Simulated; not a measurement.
# linear Tb chain: period, moment and channels by functional

Aim: how far do the period, the moment and the conductance of the linear Tb chain depend on the functional, the datasets and spin-orbit coupling, and at what cost?

Method: DFT PBE, plane waves, PAW; relaxation of a chain's period, in the first sound run; inputs show where later runs differ.

Report form: the programs' logs are mostly left out.

In doubt: a part-filled 4f shell, where there is one, can sit in one of many states, so energies may not be the lowest and differences between runs may mislead; derivatives with an open 4f shell can jump between states (steps 2, 4, 6, 8), which bears on forces and vibrations.

### 1. Starting point

The cell holds 1 atom: 1 Tb. Its edges and angles: a = 7.500 Å, b = 7.500 Å, c = 3.608 Å, α = 90.0°, β = 90.0°, γ = 90.0°. Vacuum lies along a and b. The structure's axis is c.

### 2. The relaxed wire, level PBE, cutoff 420 eV

Band widths follow the bond lengths, so the chain is relaxed first. The atoms and the third cell vector are free; the box across stays fixed as vacuum. Moments are seeded so that a magnetic state can form if it lies lower. A Fermi-Dirac smearing is set since the result may be a metal. The pressure printed is a third of the stress's trace over the whole box, vacuum included; only the stress along the axis is relaxed.

Contents of input.yaml:

```yaml
crystal:
  lattice:
    - [7.5, 0.0, 0.0]
    - [0.0, 7.5, 0.0]
    - [0.0, 0.0, 3.6084]
  atoms:
    - { symbol: Tb, position: [0.5, 0.5, 0.0], spin: 6.0 }
magnetization:
  spin_polarized: true
kpoints:
  mp_grid: { grid: [1, 1, 23] }
scf:
  occupations: { method: fermi_dirac, width: 0.05 }
hamiltonian:
  xc: pbe
relax:
  cell: { fix: [a, b, alpha, beta, gamma] }
  max_steps: 60
```

On the command line:

```console
$ dft run input.yaml --threads 4 --pin off --max-ram 8192MiB --backend cpu --events-out ev --progress --plain --runs-dir out
```

Wall time 13 s (4 threads of Arm Neoverse V2, shared host); peak memory 0.49 GiB; 45 s of CPU time.

Step by step:

| step | energy less that of the first step (eV) | largest force component (eV/Å) | pressure (GPa) | volume (Å³) |
| --- | --- | --- | --- | --- |
| 1 | 0.0000 | 0.0000 | -0.51 | 202.97 |
| 2 | -0.0053 | 0.0000 | -0.51 | 201.35 |
| 3 | -0.0289 | 0.0000 | -0.42 | 191.45 |
| 4 | -0.0320 | 0.0000 | -0.37 | 188.08 |
| 5 | -0.0322 | 0.0000 | -0.35 | 187.10 |
| 6* | -0.0313 | 0.0000 | -0.36 | 187.10 |

Relaxation steps marked * repeat the geometry before them on a plane-wave basis chosen anew for their cell, so energy and pressure can jump there.

| cell as run | before | after | change |
| --- | --- | --- | --- |
| c (Å) | 3.608 | 3.326 | -7.8 % |

The relaxed structure:

```xyz
1
Lattice="7.5000 0.0000 0.0000 0.0000 7.5000 0.0000 0.0000 0.0000 3.3262" Properties=species:S:1:pos:R:3
Tb    3.7500    3.7500    0.0000
```

Numbers from this step:

- energy at zero smearing: -9941.3836 eV
- total moment: 6.605 μB
- absolute moment: 6.605 μB
- cell length along the wire: 3.326 Å

Site moment by atom:

| atom | site moment (μB) |
| --- | --- |
| Tb1 | 6.01 |

The cell's length comes to 3.326 Å with an absolute moment of 6.60 μB a cell.

### 3. The perfect wire, level PBE, cutoff 420 eV

This step: DFT PBE, plane waves, PAW; channels and complex bands of a perfect chain.

At the relaxed period the Bloch states of the perfect chain are found at each energy: those that move forward count the open channels, and those that decay describe how a disturbance dies away inside the wire itself. An energy step of 0.035 eV is under the 0.039 eV that the program asks for its thermal average at 300 K.

Contents of input.yaml:

```yaml
crystal:
  lattice:
    - [7.5, 0.0, 0.0]
    - [0.0, 7.5, 0.0]
    - [0.0, 0.0, 3.3261669303]
  atoms:
    - { symbol: Tb, position: [0.5, 0.5, 0.0], spin: 6.01 }
magnetization:
  spin_polarized: true
kpoints:
  mp_grid: { grid: [1, 1, 25] }
  band_path: { path: ["Γ", Z], npoints: 60 }
scf:
  occupations: { method: fermi_dirac, width: 0.05 }
hamiltonian:
  xc: pbe
output:
  transmission:
    e_range: [-2, 2]
    de: 0.035
    kmesh: [1, 1]
    reduced_basis: true
    leads: [[0, 0]]
  dos: { projected: true, e_range: [-6, 4] }
  write_potential: true
  write_density: true
  volumetric_format: npy
  elf: true
```

It took 91 s on 4 threads; peak memory 0.62 GiB; 5.4 min of CPU time.

Numbers from this step:

| Quantity | Value |
| --- | --- |
| energy at zero smearing | -9941.4175 eV |
| total moment | 6.620 μB |
| absolute moment | 6.620 μB |
| channels at the energy nearest the Fermi level, spin up | 4 |
| channels at the energy nearest the Fermi level, spin down | 2 |
| conductance of the lead as this run defines it | 2.876 G₀ |
| band gap | 0 eV |

Open channels of the lead against energy, zero at the Fermi level:

| energy (eV) | spin up | spin down |
| --- | --- | --- |
| -2.000 | 1 | 0 |
| -1.790 | 1 | 1 |
| -1.615 | 1 | 1 |
| -1.405 | 1 | 1 |
| -1.195 | 1 | 1 |
| -0.985 | 1 | 1 |
| -0.810 | 1 | 1 |
| -0.600 | 3 | 1 |
| -0.390 | 3 | 1 |
| -0.215 | 4 | 1 |
| -0.005 | 4 | 2 |
| 0.205 | 4 | 1 |
| 0.415 | 4 | 3 |
| 0.590 | 5 | 2 |
| 0.800 | 6 | 2 |
| 1.010 | 5 | 5 |
| 1.185 | 3 | 5 |
| 1.395 | 3 | 4 |
| 1.605 | 4 | 5 |
| 1.815 | 4 | 3 |

Spin up; the slowest values at each energy, most degenerate partners merged, listed up to 1.5 1/Å. Im kz of the slowest decaying states against energy, zero at the Fermi level:

| energy (eV) | decay 1 (Å⁻¹) | decay 2 (Å⁻¹) | decay 3 (Å⁻¹) | decay 4 (Å⁻¹) |
| --- | --- | --- | --- | --- |
| -2.000 | 0.498 | 0.498 | 0.540 | 0.848 |
| -1.790 | 0.464 | 0.464 | 0.510 | 0.817 |
| -1.615 | 0.432 | 0.432 | 0.481 | 0.788 |
| -1.405 | 0.387 | 0.388 | 0.442 | 0.752 |
| -1.195 | 0.334 | 0.334 | 0.400 | 0.713 |
| -0.985 | 0.267 | 0.267 | 0.352 | 0.670 |
| -0.810 | 0.190 | 0.190 | 0.307 | 0.631 |
| -0.600 | 0.242 | 0.580 | 0.677 | 0.911 |
| -0.390 | 0.152 | 0.523 | 0.627 | 0.878 |
| -0.215 | 0.468 | 0.582 | 0.849 | 0.849 |
| -0.005 | 0.390 | 0.520 | 0.812 | 0.813 |
| 0.205 | 0.289 | 0.446 | 0.774 | 0.774 |
| 0.415 | 0.107 | 0.354 | 0.732 | 0.733 |
| 0.590 | 0.246 | 0.695 | 0.695 | 0.815 |
| 0.800 | 0.646 | 0.646 | 0.780 | 1.04 |
| 1.010 | 0.0385 | 0.590 | 0.590 | 0.743 |
| 1.185 | 0.0479 | 0.108 | 0.108 | 0.532 |
| 1.395 | 0.0138 | 0.299 | 0.300 | 0.419 |
| 1.605 | 0.368 | 0.625 | 0.920 | 1.05 |
| 1.815 | 0.366 | 0.366 | 0.576 | 0.885 |

Spin down; the slowest values at each energy, most degenerate partners merged, listed up to 1.5 1/Å. Table of Im kz of the slowest decaying states by energy, zero at the Fermi level:

| energy (eV) | decay 1 (Å⁻¹) | decay 2 (Å⁻¹) | decay 3 (Å⁻¹) | decay 4 (Å⁻¹) |
| --- | --- | --- | --- | --- |
| -2.000 | 0.107 | 0.701 | 0.767 | 0.767 |
| -1.790 | 0.668 | 0.743 | 0.743 | 0.938 |
| -1.615 | 0.641 | 0.723 | 0.723 | 0.912 |
| -1.405 | 0.608 | 0.697 | 0.697 | 0.879 |
| -1.195 | 0.575 | 0.670 | 0.670 | 0.844 |
| -0.985 | 0.544 | 0.641 | 0.641 | 0.808 |
| -0.810 | 0.519 | 0.616 | 0.616 | 0.777 |
| -0.600 | 0.494 | 0.583 | 0.583 | 0.738 |
| -0.390 | 0.489 | 0.547 | 0.547 | 0.697 |
| -0.215 | 0.346 | 0.514 | 0.514 | 0.563 |
| -0.005 | 0.471 | 0.471 | 0.623 | 0.701 |
| 0.205 | 0.140 | 0.423 | 0.424 | 0.601 |
| 0.415 | 0.0925 | 0.354 | 0.354 | 0.742 |
| 0.590 | 0.308 | 0.310 | 0.311 | 0.430 |
| 0.800 | 0.128 | 0.131 | 0.241 | 0.424 |
| 1.010 | 0.0233 | 0.375 | 0.647 | 0.675 |
| 1.185 | 0.303 | 0.593 | 0.599 | 0.740 |
| 1.395 | 0.0517 | 0.151 | 0.517 | 0.52 |
| 1.605 | 0.0888 | 0.406 | 0.409 | 0.670 |
| 1.815 | 0.102 | 0.241 | 0.242 | 0.629 |

Electronic bands along the path, in eV, zero at the Fermi level:

| point | up 12 | up 13 | up 14 | up 15 | down 5 | down 6 | down 7 | down 8 |
| --- | --- | --- | --- | --- | --- | --- | --- | --- |
| Γ | -2.97 | -0.25 | 0.45 | 0.75 | -1.92 | -0.10 | 0.06 | 0.44 |
| halfway | -1.49 | 0.25 | 0.25 | 1.03 | -0.68 | -0.15 | -0.04 | 0.38 |
| Z | -0.64 | -0.64 | 0.90 | 1.41 | -0.19 | -0.04 | 0.35 | 0.36 |

Spin density in the ca plane at fractional y = 0.500, with atoms of Tb within 0.2 Å of it.

Values in e/Å³, 24 rows by 14 columns, each cell a mean:
```
 0  0  0  0  0  0  0  0  0  0  0  0  0  0
 0  0  0  0  0  0  0  0  0  0  0  0  0  0
 0  0  0  0  0  0  0  0  0  0  0  0  0  0
 0  0  0  0  0  0  0  0  0  0  0  0  0  0
 0  0  0  0  0  0  0  0  0  0  0  0  0  0
 0  0  0  0  0  0  0  0  0  0  0  0  0  0
 0  0  0  0  0  0  0  0  0  0  0  0  0  0
 0  0  0  0  0  0  0  0  0  0  0  0  0  0
 0  0  0  0  0  0  0  0  0  0  0  0  0  0
 1  1  0  0  0  0  0  0  0  0  0  0  0  1
 7  4  2  0  0  0  0  0  0  0  0  1  2  5
14  9  3  1  0  0  0  0  0  0  0  1  4 10
10  6  2  0  0  0  0  0  0  0  0  1  3  7
 2  2  1  0  0  0  0  0  0  0  0  0  1  2
 0  0  0  0  0  0  0  0  0  0  0  0  0  0
 0  0  0  0  0  0  0  0  0  0  0  0  0  0
 0  0  0  0  0  0  0  0  0  0  0  0  0  0
 0  0  0  0  0  0  0  0  0  0  0  0  0  0
 0  0  0  0  0  0  0  0  0  0  0  0  0  0
 0  0  0  0  0  0  0  0  0  0  0  0  0  0
 0  0  0  0  0  0  0  0  0  0  0  0  0  0
 0  0  0  0  0  0  0  0  0  0  0  0  0  0
 0  0  0  0  0  0  0  0  0  0  0  0  0  0
 0  0  0  0  0  0  0  0  0  0  0  0  0  0
```
Columns run along c (3.3 Å), rows up along a (7.5 Å). Atoms in or near the plane, at fractional coordinates: Tb at (0.00, 0.50).

Electrostatic potential energy in the ca plane at fractional y = 0.500, with atoms of Tb within 0.2 Å of it. With pseudopotentials it is smooth inside the atoms' cores, unlike the true potential.

Values in eV, 24 rows by 14 columns, each cell a mean:
```
  3   3   3   3   3   3   3   3   3   3   3   3   3   3
  3   3   3   3   3   3   3   3   3   3   3   3   3   3
  3   3   3   3   3   3   3   3   3   3   3   3   3   3
  2   2   2   3   3   3   3   3   3   3   3   3   2   2
  2   2   2   2   2   3   3   3   3   2   2   2   2   2
  0   0   1   1   2   2   2   2   2   2   2   1   1   0
 -2  -1  -1   0   1   1   2   2   2   1   1   0  -1  -2
 -7  -6  -5  -3  -1   0   1   1   1   0  -1  -3  -5  -6
-21 -19 -13  -8  -4  -1   0   0   0  -2  -5  -9 -14 -19
-46 -43 -33 -20  -9  -4  -1  -1  -2  -4 -11 -22 -35 -44
-59 -58 -51 -35 -16  -6  -3  -2  -3  -7 -20 -38 -53 -59
-60 -60 -56 -42 -21  -7  -3  -2  -4  -9 -25 -45 -58 -60
-60 -60 -54 -39 -19  -6  -3  -2  -3  -8 -22 -42 -55 -60
-54 -50 -41 -26 -12  -4  -2  -1  -2  -6 -14 -29 -43 -52
-30 -27 -19 -11  -5  -2   0   0  -1  -3  -6 -12 -21 -28
-10  -9  -7  -4  -2   0   1   1   1  -1  -2  -5  -7  -9
 -3  -3  -2  -1   0   1   2   2   2   1   0  -1  -2  -3
  0   0   0   1   1   2   2   2   2   2   1   1   0   0
  1   1   2   2   2   2   3   3   3   2   2   2   1   1
  2   2   2   2   3   3   3   3   3   3   3   2   2   2
  3   3   3   3   3   3   3   3   3   3   3   3   3   3
  3   3   3   3   3   3   3   3   3   3   3   3   3   3
  3   3   3   3   3   3   3   3   3   3   3   3   3   3
  3   3   3   3   3   3   3   3   3   3   3   3   3   3
```
Columns run along c (3.3 Å; values clipped at the 3rd and 97th percentile), rows up along a (7.5 Å). Atoms in or near the plane, at fractional coordinates: Tb at (0.00, 0.50).

Valence density in the ca plane at fractional y = 0.500, with atoms of Tb within 0.2 Å of it. It is the smooth field of the valence electrons, not physical close to the nuclei.

Ten steps, logarithmic in the rise over the least value, from '_' (0 e/Å³) to '@' (23 e/Å³), each cell a mean:
```
__________________________________
__________________________________
__________________________________
__________________________________
__________________________________
__________________________________
__________________________________
....____________________________..
----::::....____________....::::--
**++==--::....________....::--++++
%%%%##++==::............::==++##%%
@@@@%%**++--::........::--++**%%@@
@@%%##**==--............--==**##%%
##**++==--::....____....::--==++**
====--::....____________....::----
........____________________......
__________________________________
__________________________________
__________________________________
__________________________________
__________________________________
__________________________________
__________________________________
__________________________________
```
Columns run along c (3.3 Å), rows up along a (7.5 Å). Atoms in or near the plane, at fractional coordinates: Tb at (0.00, 0.50).

By hand: the program gives 3.9610 × 10^14 S/m² over the cell's cross-section of 56.25 Å² = 5.625 × 10^-19 m², so one cell conducts 2.228 × 10^-4 S. Divided by G0 = 2e²/h = 7.748 × 10^-5 S this is 2.88 G0, a resistance of 4.49 kΩ.

At the computed energy nearest the Fermi level there are 4 spin-up and 2 spin-down channels, and the thermal average gives 2.88 G₀.

### 4. Relaxation of atoms and period, cutoff 500 eV

This step: DFT r2SCAN, plane waves, PAW; relaxation of a chain's period.

The relaxation is repeated under another functional. r2SCAN also reads the kinetic-energy density; it often gives larger moments and wider gaps than PBE, at a higher cost. Against the first PBE run of this kind, the cutoff is 500 eV against 420.

input.yaml, the sections that differ from step 3:

```yaml
crystal:
  lattice:
    - [7.5, 0.0, 0.0]
    - [0.0, 7.5, 0.0]
    - [0.0, 0.0, 3.6084]
  atoms:
    - { symbol: Tb, position: [0.5, 0.5, 0.0], spin: 6.0 }
kpoints:
  mp_grid: { grid: [1, 1, 23] }
hamiltonian:
  xc: r2scan
relax:
  cell: { fix: [a, b, alpha, beta, gamma] }
  max_steps: 60
# magnetization, scf: as in step 3
# output: removed
```

Elapsed: 59 s, on 4 threads; peak memory 0.9 GiB; 3.6 min of CPU time.

Step by step:

| step | energy less that of the first step (eV) | largest force component (eV/Å) | pressure (GPa) | volume (Å³) |
| --- | --- | --- | --- | --- |
| 1 | 0.0000 | 0.0000 | -0.67 | 202.97 |
| 2 | -0.0171 | 0.0000 | -0.64 | 200.00 |
| 3 | -0.0564 | 0.0000 | -0.51 | 189.93 |
| 4 | -0.0796 | 0.0000 | -0.51 | 181.36 |
| 5 | -0.0672 | 0.0000 | -0.20 | 171.46 |
| 6 | -0.0829 | 0.0000 | -0.43 | 178.52 |
| 7* | -0.0819 | 0.0000 | -0.44 | 178.52 |

Relaxation steps marked * repeat the geometry before them on a plane-wave basis chosen anew for their cell, so energy and pressure can jump there. Relaxation step 5 was tried and not accepted.

| cell as run | before | after | change |
| --- | --- | --- | --- |
| c (Å) | 3.608 | 3.174 | -12.0 % |

Final coordinates:

```
Tb
1.0
     7.50000    0.00000    0.00000
     0.00000    7.50000    0.00000
     0.00000    0.00000    3.17373
Tb
1
Direct
  0.50000 0.50000 0.00000
```

The cell's length comes to 3.174 Å, -4.6 % against the first run, with an absolute moment of 7.00 μB a cell. That is -12 % against the start, more than a small adjustment.

The cell shrank by 12.0 % in its periodic edges.

### 5. The perfect wire, level r2SCAN, cutoff 500 eV

This step: DFT r2SCAN, plane waves, PAW; channels and complex bands of a perfect chain.

The channels are counted again under r2SCAN, at the period that it gave. Its window is narrower, to save time.

input.yaml, the sections that differ from step 4:

```yaml
crystal:
  lattice:
    - [7.5, 0.0, 0.0]
    - [0.0, 7.5, 0.0]
    - [0.0, 0.0, 3.1737293266]
  atoms:
    - { symbol: Tb, position: [0.5, 0.5, 0.0], spin: 6.23 }
kpoints:
  mp_grid: { grid: [1, 1, 26] }
  band_path: { path: ["Γ", Z], npoints: 60 }
output:
  transmission:
    e_range: [-0.7, 0.7]
    de: 0.035
    kmesh: [1, 1]
    reduced_basis: true
    leads: [[0, 0]]
  dos: { projected: true, e_range: [-6, 4] }
# magnetization, scf, hamiltonian: as in step 4
# relax: removed
```

Wall time 11 min (4 threads); peak memory 2 GiB.

At the computed energy nearest the Fermi level there are 4 spin-up and 2 spin-down channels, and the thermal average gives 2.54 G₀. The absolute moment is 7.21 μB here against 7.00 μB at the end of the relaxation, so the two runs did not end in the same magnetic state.

### 6. Relaxation of atoms and period

This step: DFT LDA, plane waves, PAW; relaxation of a chain's period.

The relaxation is repeated under another functional. LDA has no gradient terms and tends to overbind, so it marks the short end of the likely bond lengths.

input.yaml, the sections that differ from step 5:

```yaml
crystal:
  lattice:
    - [7.5, 0.0, 0.0]
    - [0.0, 7.5, 0.0]
    - [0.0, 0.0, 3.6084]
  atoms:
    - { symbol: Tb, position: [0.5, 0.5, 0.0], spin: 6.0 }
kpoints:
  mp_grid: { grid: [1, 1, 23] }
hamiltonian:
  xc: lda
relax:
  cell: { fix: [a, b, alpha, beta, gamma] }
  max_steps: 60
# magnetization, scf: as in step 5
# output: removed
```

It took 16 s on 4 threads; peak memory 0.47 GiB; 58 s of CPU time.

The steps of the relaxation:

| step | energy less that of the first step (eV) | largest force component (eV/Å) | pressure (GPa) | volume (Å³) |
| --- | --- | --- | --- | --- |
| 1 | 0.0000 | 0.0000 | -0.71 | 202.97 |
| 2 | -0.0179 | 0.0000 | -0.71 | 199.98 |
| 3 | -0.0739 | 0.0000 | -0.65 | 190.09 |
| 4 | -0.1127 | 0.0000 | -0.55 | 180.42 |
| 5 | -0.1221 | 0.0000 | -0.32 | 170.52 |
| 6 | -0.1241 | 0.0000 | -0.38 | 172.72 |
| 7 | -0.1242 | 0.0000 | -0.39 | 173.44 |
| 8* | -0.1230 | 0.0000 | -0.40 | 173.44 |

Relaxation steps marked * repeat the geometry before them on a plane-wave basis chosen anew for their cell, so energy and pressure can jump there.

| cell as run | before | after | change |
| --- | --- | --- | --- |
| c (Å) | 3.608 | 3.083 | -14.6 % |

The relaxed structure:

```
Tb
1.0
     7.50000    0.00000    0.00000
     0.00000    7.50000    0.00000
     0.00000    0.00000    3.08330
Tb
1
Direct
  0.50000 0.50000 0.00000
```

The cell's length comes to 3.083 Å, -7.3 % against the first run, with an absolute moment of 6.75 μB a cell. That is -15 % against the start, more than a small adjustment.

The cell shrank by 14.6 % in its periodic edges.

### 7. The wire at its relaxed period, level LDA, cutoff 420 eV

This step: DFT LDA, plane waves, PAW; channels and complex bands of a perfect chain.

The channels are counted again under LDA, at the period that it gave.

input.yaml, the sections that differ from step 6:

```yaml
crystal:
  lattice:
    - [7.5, 0.0, 0.0]
    - [0.0, 7.5, 0.0]
    - [0.0, 0.0, 3.0833022624]
  atoms:
    - { symbol: Tb, position: [0.5, 0.5, 0.0], spin: 6.07 }
kpoints:
  mp_grid: { grid: [1, 1, 26] }
  band_path: { path: ["Γ", Z], npoints: 60 }
output:
  transmission:
    e_range: [-2, 2]
    de: 0.035
    kmesh: [1, 1]
    reduced_basis: true
    leads: [[0, 0]]
  dos: { projected: true, e_range: [-6, 4] }
# magnetization, scf, hamiltonian: as in step 6
# relax: removed
```

Run time: 53 s. Hardware: 4 threads; peak memory 0.52 GiB.

At the computed energy nearest the Fermi level there are 4 spin-up and 4 spin-down channels, and the thermal average gives 3.51 G₀.

### 8. Relaxation of atoms and period

This step: DFT PBEsol, plane waves, PAW; relaxation of a chain's period.

The relaxation is repeated under another functional. PBEsol weakens PBE's gradient terms and usually lands between LDA and PBE.

input.yaml, the sections that differ from step 7:

```yaml
crystal:
  lattice:
    - [7.5, 0.0, 0.0]
    - [0.0, 7.5, 0.0]
    - [0.0, 0.0, 3.6084]
  atoms:
    - { symbol: Tb, position: [0.5, 0.5, 0.0], spin: 6.0 }
kpoints:
  mp_grid: { grid: [1, 1, 23] }
hamiltonian:
  xc: pbesol
relax:
  cell: { fix: [a, b, alpha, beta, gamma] }
  max_steps: 60
# magnetization, scf: as in step 7
# output: removed
```

Elapsed: 13 s, on 4 threads; peak memory 0.5 GiB.

Step by step:

| step | energy less that of the first step (eV) | largest force component (eV/Å) | pressure (GPa) | volume (Å³) |
| --- | --- | --- | --- | --- |
| 1 | 0.0000 | 0.0000 | -0.66 | 202.97 |
| 2 | -0.0146 | 0.0000 | -0.65 | 200.26 |
| 3 | -0.0617 | 0.0000 | -0.56 | 190.37 |
| 4 | -0.0848 | 0.0000 | -0.43 | 180.47 |
| 5 | -0.0858 | 0.0000 | -0.36 | 177.45 |
| 6 | -0.0859 | 0.0000 | -0.38 | 178.43 |
| 7* | -0.0848 | 0.0000 | -0.39 | 178.43 |

Relaxation steps marked * repeat the geometry before them on a plane-wave basis chosen anew for their cell, so energy and pressure can jump there.

| cell as run | before | after | change |
| --- | --- | --- | --- |
| c (Å) | 3.608 | 3.172 | -12.1 % |

Final coordinates:

```
Tb
1.0
     7.50000    0.00000    0.00000
     0.00000    7.50000    0.00000
     0.00000    0.00000    3.17217
Tb
1
Cartesian
  3.7500 3.7500 0.0000
```

The cell's length comes to 3.172 Å, -4.6 % against the first run, with an absolute moment of 6.76 μB a cell. That is -12 % against the start, more than a small adjustment.

The cell shrank by 12.1 % in its periodic edges.

[end of part 1 of 2]

[Logs are printed without paths, hosts, clocks, repeated set-up lines and the standing remarks that a program may print on its own settings, such as how far it seeks lower states.]

[Hosts, paths, dates, database ids (printed as entryN), source tags and the programs' standing remarks are cut or masked in the printed files.]
